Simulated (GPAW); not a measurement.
# MgNi3C (Pm-3m): the C K absorption edge, part 2 of 3

What does one-electron theory with a core hole give for the C K edge of MgNi3C (Pm-3m)?

GPAW 26.7.0; X-ray absorption from dipole matrix elements to empty bands, plane-wave PAW LDA.

So far. Step 2 (The field without a hole): The mesh shows no gap, so the system is treated as a metal and the core electron is put at the Fermi level (neutral cell). Step 3 (Spectrum without a core hole, C atom 5): Main maxima below 24 eV (height): 0.6 eV (1.35), 4.2 eV (2.17), 7.6 eV (1.98), 17.3 eV (1.52) and 21.6 eV (0.90). A K edge sees empty p states; the first features are C p mixed into the empty d states of the Ni neighbours, and the broad ones above probably into the cations' higher empty bands.

**5. Spectrum with XCH, C atom 5**

The holes are 6.6 Å apart. In GPAW the data set carries the hole's charge, so charge=0 means a charged cell and charge=-1 a neutral one. The excited electron is kept in the cell, where it fills the lowest empty states and screens the hole. After the field has converged, empty bands are computed with the density fixed and the dipole matrix elements are summed.

Contents of xas.py:

```python
import numpy as np
from ase import Atoms
from ase.parallel import parprint, paropen
from gpaw import GPAW, PW, FermiDirac, Mixer, MixerDif, setup_paths
from gpaw.test import gen
setup_paths.insert(0, '.')
gen('C', name='fch1s', xcname='LDA', corehole=(1, 0, 1), write_xml=True)
from gpaw.mpi import world
world.barrier()

atoms = Atoms('Ni12Mg4C4',
    cell=[[3.8089, 3.8089, 3.8089],
     [-3.8089, 3.8089, -3.8089],
     [-3.8089, -3.8089, 3.8089]],
    scaled_positions=[[0.25, 0, 0.75],
     [0.25, 0.5, 0.25],
     [0.75, 0, 0.25],
     [0.75, 0.5, 0.75],
     [0.25, 0.75, 0],
     [0.25, 0.25, 0.5],
     [0.75, 0.75, 0.5],
     [0.75, 0.25, 0],
     [0.5, 0.25, 0.25],
     [0.5, 0.75, 0.75],
     [0, 0.25, 0.75],
     [0, 0.75, 0.25],
     [0, 0, 0],
     [0, 0.5, 0.5],
     [0.5, 0, 0.5],
     [0.5, 0.5, 0],
     [0.5, 0, 0],
     [0.5, 0.5, 0.5],
     [0, 0, 0.5],
     [0, 0.5, 0]],
    magmoms=[2.0, 2.0, 2.0, 2.0, 2.0, 2.0, 2.0, 2.0, 2.0, 2.0, 2.0, 2.0, 0.0, 0.0, 0.0, 0.0, 0.0, 0.0, 0.0, 0.0],
    pbc=True)
atoms.calc = calc = GPAW(legacy_gpaw=True, mode=PW(430), xc='LDA', setups={16: 'fch1s'},
    kpts={'size': (4, 4, 4), 'gamma': True}, occupations=FermiDirac(0.1),
    charge=-1, mixer=MixerDif(0.05, 8, 50), maxiter=150,
    convergence={'density': 0.0001}, txt='scf.txt')
energy = atoms.get_potential_energy() + calc.get_reference_energy()
ef = calc.get_fermi_level()
out = dict(energy=energy, fermi=ef, forces=atoms.get_forces().tolist(), magmoms=atoms.get_magnetic_moments().tolist())
parprint(f'all-electron energy {energy:.4f} eV, Fermi level {ef:.4f} eV')
ev = np.array([[calc.get_eigenvalues(k, s) for k in range(len(calc.get_ibz_k_points()))] for s in range(calc.get_number_of_spins())])
out['homo'], out['lumo'], out['counts'] = ev[ev < ef].max(), ev[ev > ef].min(), sorted(set((ev < ef).sum((0, 2)).tolist()))
out['filled'] = (ev[:, 0] < ef).sum(1).tolist()

from ase.units import Ha
from gpaw.xas import dipole_matrix_elements
nb = int(calc.get_number_of_electrons() / 2) + 194
top, nb = nb, nb + 8 + nb // 12
nscf = calc.fixed_density(kpts={'size': (5, 5, 5), 'gamma': True}, nbands=nb,
    convergence={'bands': top, 'eigenstates': 1e-5}, maxiter=60, txt='nscf.txt')
cell = atoms.cell.array
ops = [cell.T @ U.T @ np.linalg.inv(cell.T) for U in nscf.wfs.kd.symmetry.op_scc]
E = np.arange(-6, 34, 0.1)
fwhm = np.interp(E, [4, 25], [0.9, 3.5])
Y, X, zero, highest = 0, 0, 1e9, 1e9
for spin in range(nscf.get_number_of_spins()):
    wfs = nscf.wfs
    A = dipole_matrix_elements(wfs.setups[16])
    eps = np.zeros((wfs.kd.nibzkpts, nb))
    d = np.zeros((3, A.shape[1], wfs.kd.nibzkpts, nb), complex)
    for kpt in wfs.kpt_u:
        if kpt.s == spin and 16 in kpt.P_ani:
            eps[kpt.k] = kpt.eps_n * Ha
            d[:, :, kpt.k] = (kpt.weight * wfs.nspins / 2) ** 0.5 * np.inner(A, kpt.P_ani[16])
    world.sum(eps)
    world.sum(d)
    T = np.einsum('amkn,bmkn->abkn', d, d.conj()).real
    T = sum(np.einsum('ai,ijkn,bj->abkn', R, T, R) for R in ops) / len(ops)
    empty = eps > ef
    zero, highest = min(zero, eps[empty].min()), min(highest, eps[:, top - 1].min())
    lines = [(eps, T, empty)] if spin == 0 else lines + [(eps, T, empty)]
for eps, T, empty in lines:
    f = np.einsum('aakn->akn', T).reshape(3, -1)
    x = eps.ravel() - zero
    w = np.interp(x, E, fwhm) / 2.35482
    g = np.exp(-0.5 * ((E[:, None] - x) / w) ** 2) / (w * (2 * np.pi) ** 0.5)
    Y = Y + (f * empty.ravel()) @ g.T
    X = X + (f * ~empty.ravel()) @ g.T
out.update(E=E.round(2).tolist(), xas=Y.tolist(), xes=X.tolist(), zero=zero, valid=highest - zero, nk=len(eps), nb=nb)
for i in range(0, len(E), 10):
    parprint(f'{E[i]:7.2f}', *(f'{v:10.3e}' for v in Y[:, i]))
import json
with paropen('out.json', 'w') as f:
    json.dump(out, f)
```

Started as:

```
OMP_NUM_THREADS=1 mpirun -n 4 gpaw python xas.py
```

Numbers of over 12 decimals in the logs are rounded to 6 here.

Log:

```text
Input parameters:
  charge: -1
  convergence: {density: 0.0001}
  kpts: {gamma: True,
         size: (4, 4, 4)}
  maxiter: 150
  mixer: {backend: pulay,
          beta: 0.05,
          method: difference,
          nmaxold: 8,
          weight: 50}
  mode: {ecut: 430.0,
         name: pw}
  occupations: {fixmagmom: False,
                name: fermi-dirac,
                width: 0.1}
  setups: {16: fch1s}

Initialize ...

[... PAW data sets ...]

Reference energy: -521089.789657  # eV

Spin-polarized calculation.
Initial magnetic moment: 24.000000

[... convergence settings ...]
Symmetries present (total): 12
  [... symmetry matrices ...]

64 k-points: 4 x 4 x 4 Monkhorst-Pack grid + [1/8,1/8,1/8]
13 k-points in the irreducible part of the Brillouin zone
       k-points in crystal coordinates                weights
   0:     0.00000000    0.00000000    0.00000000          1/64
   1:     0.00000000    0.25000000    0.00000000          6/64
   2:     0.00000000    0.50000000    0.25000000          6/64
   3:     0.00000000    0.50000000    0.50000000          3/64
   4:     0.25000000    0.00000000    0.00000000          6/64
   5:     0.25000000    0.25000000   -0.25000000          6/64
   6:     0.25000000    0.25000000    0.25000000          2/64
   7:     0.25000000    0.50000000    0.25000000         12/64
   8:     0.25000000    0.50000000    0.50000000          6/64
   9:     0.50000000    0.25000000    0.25000000          6/64
          ...
  12:     0.50000000    0.50000000    0.50000000          1/64

Wave functions: Plane wave expansion
  Cutoff energy: 430.000 eV
  Number of coefficients (min, max): 4417, 4508
  Pulay-stress correction: 0.000000 eV/Ang^3 (de/decut=0.000000)
  Using FFTW library
  Wavefunction extrapolation:
    Improved wavefunction reuse through dual PAW basis

Occupation numbers: Fermi-Dirac:
  width: 0.1000  # eV

Eigensolver
   Davidson(niter=2)

Densities:
  Coarse grid: 32*32*32 grid
  Fine grid: 64*64*64 grid
  Total Charge: 0.000000

Density mixing:
  Method: difference
  Backend: pulay
  Linear mixing parameter: 0.05
  old densities: 8
  Width of damping distribution: 1.1
  Damping of long wavelength oscillations: 50

[... Hamiltonian set-up ...]
Number of atoms: 20
Number of atomic orbitals: 192
Number of bands in calculation: 168
Number of valence electrons: 249
Bands to converge: occupied

... initialized

Initializing position-dependent things.

Density initialized from atomic densities
Creating initial wave functions:
  168 bands from LCAO basis set

              Ni        Ni
               Ni Mg     Ni
          NiNiC    Ni   C
             Ni     Mg

       Ni   C Ni
        Mg     Ni Mg
          Ni  C

Atomic positions and initial magnetic moments

Positions:
   0 Ni    -1.904450   -1.904450    3.808900    ( 0.0000,  0.0000,  2.0000)
   1 Ni    -1.904450    1.904450    0.000000    ( 0.0000,  0.0000,  2.0000)
   2 Ni     1.904450    1.904450    3.808900    ( 0.0000,  0.0000,  2.0000)
   3 Ni    -1.904450    1.904450    3.808900    ( 0.0000,  0.0000,  2.0000)
   4 Ni    -1.904450    3.808900   -1.904450    ( 0.0000,  0.0000,  2.0000)
   5 Ni    -1.904450    0.000000    1.904450    ( 0.0000,  0.0000,  2.0000)
   6 Ni    -1.904450    3.808900    1.904450    ( 0.0000,  0.0000,  2.0000)
[...]
17 C     -1.904450    1.904450    1.904450    ( 0.0000,  0.0000,  0.0000)
  18 C     -1.904450   -1.904450    1.904450    ( 0.0000,  0.0000,  0.0000)
  19 C     -1.904450    1.904450   -1.904450    ( 0.0000,  0.0000,  0.0000)

Unit cell:
           periodic     x           y           z      points  spacing
  1. axis:    yes    3.808900    3.808900    3.808900    32     0.1683
  2. axis:    yes   -3.808900    3.808900   -3.808900    32     0.1683
  3. axis:    yes   -3.808900   -3.808900    3.808900    32     0.1683

  Lengths:   6.597208   6.597208   6.597208
[...]
iter:  18  -173.765903c  -7.13  -4.40c   -0.2666
iter:  19  -173.765895c  -7.59c -4.51c   -0.2692

Converged after 19 iterations.

Dipole moment: (0.000000, 0.000000, 0.000000) |e|*Ang

Total magnetic moment: (0.000000, 0.000000, -0.269203)
Local magnetic moments:
   0 Ni ( 0.000000,  0.000000, -0.009258)
   1 Ni ( 0.000000,  0.000000, -0.003986)
   2 Ni ( 0.000000,  0.000000, -0.009258)
   3 Ni ( 0.000000,  0.000000, -0.003986)
   4 Ni ( 0.000000,  0.000000, -0.009258)
   5 Ni ( 0.000000,  0.000000, -0.003986)
   6 Ni ( 0.000000,  0.000000, -0.003986)
   7 Ni ( 0.000000,  0.000000, -0.009258)
   8 Ni ( 0.000000,  0.000000, -0.009258)
   9 Ni ( 0.000000,  0.000000, -0.009258)
  10 Ni ( 0.000000,  0.000000, -0.003986)
  11 Ni ( 0.000000,  0.000000, -0.003986)
  12 Mg ( 0.000000,  0.000000,  0.000592)
  13 Mg ( 0.000000,  0.000000,  0.000592)
  14 Mg ( 0.000000,  0.000000,  0.000592)
  15 Mg ( 0.000000,  0.000000,  0.000592)
  16 C  ( 0.000000,  0.000000, -0.220978)
  17 C  ( 0.000000,  0.000000,  0.002328)
  18 C  ( 0.000000,  0.000000,  0.002328)
  19 C  ( 0.000000,  0.000000,  0.002328)

Energy contributions relative to reference atoms: (reference = -521089.789657)

Kinetic:       +110.451809
Potential:      -81.943924
External:        +0.000000
XC:            -202.330354
Entropy (-ST):   -0.443495
Local:           +0.278321
SIC:             +0.000000
--------------------------
Free energy:   -173.987642
Extrapolated:  -173.765895

Spin contamination: 0.502501 electrons
Showing only first 2 kpts
                      Up                     Down
 Kpt  Band  Eigenvalues  Occupancy  Eigenvalues  Occupancy
  0   122      7.39986    0.81123      7.35861    0.86652
  0   123      7.39986    0.81122      7.35861    0.86652
  0   124      7.39986    0.81122      7.35861    0.86652
  0   125      7.42703    0.76609      7.41296    0.79034

  1   122      7.36266    0.86176      7.31310    0.91097
  1   123      7.39957    0.81167      7.37790    0.84259
  1   124      7.42430    0.77094      7.41012    0.79501
  1   125      8.10155    0.00384      7.98563    0.01213

Fermi level: 7.54566

No gap
No difference between direct/indirect transitions

Forces in eV/Ang:
  0 Ni    0.00000    0.00000   -0.24499
  1 Ni   -0.00000    0.00000   -0.00000
  2 Ni   -0.00000   -0.00000    0.24499
  3 Ni    0.00000   -0.00000    0.00000
  4 Ni    0.00000   -0.24499    0.00000
  5 Ni   -0.00000    0.00000    0.00000
  6 Ni    0.00000    0.00000   -0.00000
[...]
17 C     0.00000   -0.00000   -0.00000
 18 C     0.00000    0.00000    0.00000
 19 C     0.00000    0.00000   -0.00000
Scalar-relativistic atomic LDA calculation for C (Carbon, Z=6)
Core hole in 1s state (1s occupation: 1.0)
300 radial gridpoints.
|------------------------------------------------|
|------------------------------------------------|
[... the atom generator's iteration count ...]

Energy contributions:
-------------------------
Kinetic:      +26.191319
XC:            -3.250568
Potential:    -49.301465
-------------------------
Total:        -26.360713

state      eigenvalue         ekin         rmax
-----------------------------------------------
1s^1.0 :   -12.242791    17.075241        0.169
2s^2.0 :    -1.088966     2.357774        1.067
2p^2.0 :    -0.788324     2.200265        0.916
-----------------------------------------------
(units: Bohr and Hartree)

Generating PAW setup
Kinetic energy of the core from tauc = 17.083225
Cutoffs:
rc(s)=1.200
rc(p)=1.200
rc(d)=1.200
rc(vbar)=1.080
rc(comp)=1.200
rc(nct)=1.200

Kinetic energy of the core states: 17.075241
Charge: 1.0
Core electrons: 1.0
Valence electrons: 4.0
Pseudo-core charge: 0.009839
Shape function alpha=6.944
Pseudo-electron charge 3.948111
state    eigenvalue         norm
--------------------------------
2s(2) :    -1.088966     1.079442
*s    :    -0.088966
2p(2) :    -0.788324     0.889693
*p    :     0.211676
*d    :     0.000000
--------------------------------

Diagonalizing with gridspacing h=0.050

state   all-electron     PAW
-------------------------------
2s:      -1.088966    -1.089850
2p:      -0.788324    -0.789871
*d:                   -0.068511
*f:                   -0.014334
-------------------------------
all-electron energy -521263.5556 eV, Fermi level 7.5457 eV
  -6.00  1.304e-58  1.304e-58  1.304e-58
  -5.00  3.021e-42  3.021e-42  3.021e-42
  -4.00  7.579e-29  7.579e-29  7.579e-29
  -3.00  2.100e-18  2.100e-18  2.100e-18
  -2.00  6.815e-11  6.815e-11  6.815e-11
  -1.00  3.223e-06  3.223e-06  3.223e-06
  -0.00  4.412e-04  4.412e-04  4.412e-04
[...]
31.00  1.572e-04  1.572e-04  1.572e-04
  32.00  1.738e-04  1.738e-04  1.738e-04
  33.00  2.006e-04  2.006e-04  2.006e-04
```

Elapsed: 24 min, on 4 MPI ranks of Arm Neoverse N1, shared host; peak memory 1.1 GiB.

The C K spectrum, C atom 5, excited-electron core hole (neutral cell) (energy from the lowest empty level; intensity scaled to a mean of 1 over the first 20 eV):

| E (eV) | intensity |
| --- | --- |
| -2.0 | 0.00 |
| -1.4 | 0.00 |
| -0.8 | 0.03 |
| -0.2 | 0.49 |
| 0.4 | 1.48 |
| 1.0 | 0.92 |
| 1.6 | 0.53 |
| 2.2 | 1.11 |
| 2.8 | 2.12 |
| 3.4 | 2.54 |
| 4.0 | 1.84 |
| 4.6 | 1.12 |
| 5.2 | 1.07 |
| 5.8 | 1.19 |
| 6.4 | 1.52 |
| 7.0 | 1.55 |
| 7.6 | 1.33 |
| 8.2 | 0.98 |
| 8.8 | 0.55 |
| 9.4 | 0.25 |
| 10.0 | 0.15 |
| 10.6 | 0.16 |
| 11.2 | 0.21 |
| 11.8 | 0.27 |
| 12.4 | 0.32 |
| 13.0 | 0.41 |
| 13.6 | 0.56 |
| 14.2 | 0.78 |
| 14.8 | 1.06 |
| 15.4 | 1.32 |
| 16.0 | 1.49 |
| 16.6 | 1.50 |
| 17.2 | 1.35 |
| 17.8 | 1.10 |
| 18.4 | 0.87 |
| 19.0 | 0.74 |
| 19.6 | 0.70 |
| 20.2 | 0.72 |
| 20.8 | 0.75 |
| 21.4 | 0.75 |
| 22.0 | 0.71 |
| 22.6 | 0.66 |
| 23.2 | 0.60 |
| 23.8 | 0.56 |
| 24.4 | 0.55 |
| 25.0 | 0.55 |
| 25.6 | 0.55 |
| 26.2 | 0.54 |
| 26.8 | 0.51 |
| 27.4 | 0.48 |
| 28.0 | 0.45 |
| 28.6 | 0.41 |
| 29.2 | 0.37 |
| 29.8 | 0.34 |
| 30.4 | 0.31 |
| 31.0 | 0.31 |
| 31.6 | 0.32 |

Main maxima below 24 eV (height): 0.5 eV (1.51), 3.3 eV (2.58), 6.7 eV (1.59), 16.3 eV (1.52) and 21.1 eV (0.75). 

The total-energy difference is 279.79 eV.

**6. Reference energy of the cell**

The cell and mesh change for the next run, so it gets a reference energy of its own.

Contents of scf.py:

```python
import numpy as np
from ase import Atoms
from ase.parallel import parprint, paropen
from gpaw import GPAW, PW, FermiDirac, Mixer, MixerDif, setup_paths
from gpaw.test import gen
setup_paths.insert(0, '.')
gen('C', name='nch1s', xcname='LDA', corehole=(1, 0, 0), write_xml=True)
from gpaw.mpi import world
world.barrier()

atoms = Atoms('Ni3MgC',
    cell=[[3.8089, 0, 0],
     [0, 3.8089, 0],
     [0, 0, 3.8089]],
    scaled_positions=[[0.5, 0.5, 0],
     [0.5, 0, 0.5],
     [0, 0.5, 0.5],
     [0, 0, 0],
     [0.5, 0.5, 0.5]],
    magmoms=[2.0, 2.0, 2.0, 0.0, 0.0],
    pbc=True)
atoms.calc = calc = GPAW(legacy_gpaw=True, mode=PW(430), xc='LDA', setups={4: 'nch1s'},
    kpts={'size': (6, 6, 6), 'gamma': True}, occupations=FermiDirac(0.1),
    charge=0, mixer=MixerDif(0.05, 8, 50), maxiter=150,
    convergence={'density': 0.0001}, txt='scf.txt')
energy = atoms.get_potential_energy() + calc.get_reference_energy()
ef = calc.get_fermi_level()
out = dict(energy=energy, fermi=ef, forces=atoms.get_forces().tolist(), magmoms=atoms.get_magnetic_moments().tolist())
parprint(f'all-electron energy {energy:.4f} eV, Fermi level {ef:.4f} eV')
ev = np.array([[calc.get_eigenvalues(k, s) for k in range(len(calc.get_ibz_k_points()))] for s in range(calc.get_number_of_spins())])
out['homo'], out['lumo'], out['counts'] = ev[ev < ef].max(), ev[ev > ef].min(), sorted(set((ev < ef).sum((0, 2)).tolist()))
out['filled'] = (ev[:, 0] < ef).sum(1).tolist()
import json
with paropen('out.json', 'w') as f:
    json.dump(out, f)
```

Started as:

```
OMP_NUM_THREADS=1 mpirun -n 4 gpaw python scf.py
```

Log:

```text
Input parameters:
  convergence: {density: 0.0001}
  kpts: {gamma: True,
         size: (6, 6, 6)}
  maxiter: 150
  mixer: {backend: pulay,
          beta: 0.05,
          method: difference,
          nmaxold: 8,
          weight: 50}
  mode: {ecut: 430.0,
         name: pw}
  occupations: {fixmagmom: False,
                name: fermi-dirac,
                width: 0.1}
  setups: {4: nch1s}

Initialize ...

[...]
2s(2) :    -0.501207     1.045313
*s    :     0.498793
2p(2) :    -0.198967     0.954320
*p    :     0.801033
*d    :     0.000000
--------------------------------

Diagonalizing with gridspacing h=0.050

state   all-electron     PAW
-------------------------------
2s:      -0.501207    -0.501829
2p:      -0.198967    -0.199729
*d:                    0.045938
*f:                    0.074849
-------------------------------
all-electron energy -130385.8478 eV, Fermi level 7.4861 eV
[key lines of the parts left out:]
Converged after 13 iterations.
Dipole moment: (-0.000000, -0.000000, -0.000000) |e|*Ang
Free energy:    -38.090094
Fermi level: 7.48607
```

The job ended after 23 s (4 MPI ranks; peak memory 0.25 GiB; 90 s of CPU time).

**7. Spectrum with XCH, C atom 5**

A smaller cell brings the holes closer; here they are 3.8 Å apart.

Changed against the first core-hole run: supercell atoms from 20 to 5; the field's mesh follows (4×4×4 to 6×6×6).

xas.py, as its differences from that of step 5:

```diff
@@ -10,30 +10,15 @@
 
-atoms = Atoms('Ni12Mg4C4',
-    cell=[[3.8089, 3.8089, 3.8089],
-     [-3.8089, 3.8089, -3.8089],
-     [-3.8089, -3.8089, 3.8089]],
-    scaled_positions=[[0.25, 0, 0.75],
-     [0.25, 0.5, 0.25],
-     [0.75, 0, 0.25],
-     [0.75, 0.5, 0.75],
-     [0.25, 0.75, 0],
-     [0.25, 0.25, 0.5],
-     [0.75, 0.75, 0.5],
-     [0.75, 0.25, 0],
-     [0.5, 0.25, 0.25],
-     [0.5, 0.75, 0.75],
-     [0, 0.25, 0.75],
-     [0, 0.75, 0.25],
+atoms = Atoms('Ni3MgC',
+    cell=[[3.8089, 0, 0],
+     [0, 3.8089, 0],
+     [0, 0, 3.8089]],
+    scaled_positions=[[0.5, 0.5, 0],
+     [0.5, 0, 0.5],
+     [0, 0.5, 0.5],
      [0, 0, 0],
-     [0, 0.5, 0.5],
-     [0.5, 0, 0.5],
-     [0.5, 0.5, 0],
-     [0.5, 0, 0],
-     [0.5, 0.5, 0.5],
-     [0, 0, 0.5],
-     [0, 0.5, 0]],
-    magmoms=[2.0, 2.0, 2.0, 2.0, 2.0, 2.0, 2.0, 2.0, 2.0, 2.0, 2.0, 2.0, 0.0, 0.0, 0.0, 0.0, 0.0, 0.0, 0.0, 0.0],
+     [0.5, 0.5, 0.5]],
+    magmoms=[2.0, 2.0, 2.0, 0.0, 0.0],
     pbc=True)
-atoms.calc = calc = GPAW(legacy_gpaw=True, mode=PW(430), xc='LDA', setups={16: 'fch1s'},
-    kpts={'size': (4, 4, 4), 'gamma': True}, occupations=FermiDirac(0.1),
+atoms.calc = calc = GPAW(legacy_gpaw=True, mode=PW(430), xc='LDA', setups={4: 'fch1s'},
+    kpts={'size': (6, 6, 6), 'gamma': True}, occupations=FermiDirac(0.1),
     charge=-1, mixer=MixerDif(0.05, 8, 50), maxiter=150,
@@ -50,6 +35,7 @@
 from gpaw.xas import dipole_matrix_elements
-nb = int(calc.get_number_of_electrons() / 2) + 194
-top, nb = nb, nb + 8 + nb // 12
-nscf = calc.fixed_density(kpts={'size': (5, 5, 5), 'gamma': True}, nbands=nb,
-    convergence={'bands': top, 'eigenstates': 1e-5}, maxiter=60, txt='nscf.txt')
+nb = int(calc.get_number_of_electrons() / 2) + 51
+top = nb
+nscf = calc.fixed_density(kpts={'size': (7, 7, 7), 'gamma': True},
+    convergence={'eigenstates': 1.0}, txt='nscf.txt')
+nscf.diagonalize_full_hamiltonian(nbands=nb)
 cell = atoms.cell.array
@@ -61,3 +47,3 @@
     wfs = nscf.wfs
-    A = dipole_matrix_elements(wfs.setups[16])
+    A = dipole_matrix_elements(wfs.setups[4])
     eps = np.zeros((wfs.kd.nibzkpts, nb))
@@ -65,5 +51,5 @@
     for kpt in wfs.kpt_u:
-        if kpt.s == spin and 16 in kpt.P_ani:
+        if kpt.s == spin and 4 in kpt.P_ani:
             eps[kpt.k] = kpt.eps_n * Ha
-            d[:, :, kpt.k] = (kpt.weight * wfs.nspins / 2) ** 0.5 * np.inner(A, kpt.P_ani[16])
+            d[:, :, kpt.k] = (kpt.weight * wfs.nspins / 2) ** 0.5 * np.inner(A, kpt.P_ani[4])
     world.sum(eps)
```

Started as:

```
OMP_NUM_THREADS=1 mpirun -n 4 gpaw python xas.py
```

Log:

```text
Input parameters:
  charge: -1
  convergence: {density: 0.0001}
  kpts: {gamma: True,
         size: (6, 6, 6)}
  maxiter: 150
  mixer: {backend: pulay,
          beta: 0.05,
          method: difference,
          nmaxold: 8,
          weight: 50}
  mode: {ecut: 430.0,
         name: pw}
  occupations: {fixmagmom: False,
                name: fermi-dirac,
                width: 0.1}
  setups: {4: fch1s}

[...]
2s:      -1.088966    -1.089850
2p:      -0.788324    -0.789871
*d:                   -0.068511
*f:                   -0.014334
-------------------------------
all-electron energy -130105.9948 eV, Fermi level 7.6283 eV
  -6.00  8.125e-59  8.125e-59  8.125e-59
  -5.00  2.217e-42  2.217e-42  2.217e-42
  -4.00  6.690e-29  6.690e-29  6.690e-29
  -3.00  2.254e-18  2.254e-18  2.254e-18
[...]
32.00  1.703e-04  1.703e-04  1.703e-04
  33.00  1.950e-04  1.950e-04  1.950e-04
[key lines of the parts left out:]
Converged after 16 iterations.
Dipole moment: (-0.000000, -0.000000, -0.000000) |e|*Ang
Free energy:    -59.722012
Fermi level: 7.62830
```

Run time: 1.7 min. Hardware: 4 MPI ranks; peak memory 0.43 GiB; 6.7 min of CPU time.

These settings depart from the first run's and aren't meant as converged.

The scaled spectrum changes by 23 % r.m.s. The highest intensity below 16 eV goes from 3.3 eV (2.58) to 3.1 eV (2.72).

| E (eV) | first run | this run |
| --- | --- | --- |
| -2.0 | 0.00 | 0.00 |
| -0.5 | 0.14 | 0.16 |
| 1.0 | 0.92 | 0.53 |
| 2.5 | 1.59 | 2.21 |
| 4.0 | 1.84 | 1.46 |
| 5.5 | 1.11 | 1.22 |
| 7.0 | 1.55 | 1.73 |
| 8.5 | 0.76 | 0.30 |
| 10.0 | 0.15 | 0.19 |
| 11.5 | 0.24 | 0.27 |
| 13.0 | 0.41 | 0.46 |
| 14.5 | 0.92 | 0.97 |
| 16.0 | 1.49 | 1.50 |
| 17.5 | 1.23 | 1.12 |
| 19.0 | 0.74 | 0.73 |
| 20.5 | 0.74 | 0.84 |
| 22.0 | 0.71 | 0.69 |
| 23.5 | 0.58 | 0.55 |
| 25.0 | 0.55 | 0.57 |
| 26.5 | 0.53 | 0.54 |
| 28.0 | 0.45 | 0.44 |
| 29.5 | 0.35 | 0.32 |
| 31.0 | 0.31 | 0.30 |

(Part 2 of 3 ends here.)

[Banner, clock and machine lines of the logs are left out without a mark of their own.]

[Logs are printed without paths, hosts, clocks, repeated set-up lines and the standing remarks that a program may print on its own settings, such as how far it seeks lower states.]

[Hosts, paths, dates, database ids (printed as entryN), source tags and the programs' standing remarks are cut or masked in the printed files.]

[Lists of maxima count a maximum above −3 eV only where it reaches 4 % of the highest in the window and stands out from its surroundings by 2 % of it (1.5 % where it reaches 55 %); shoulders and weaker maxima are passed over, and of the rest the first, up to two pre-edge ones and the few strongest are named.]
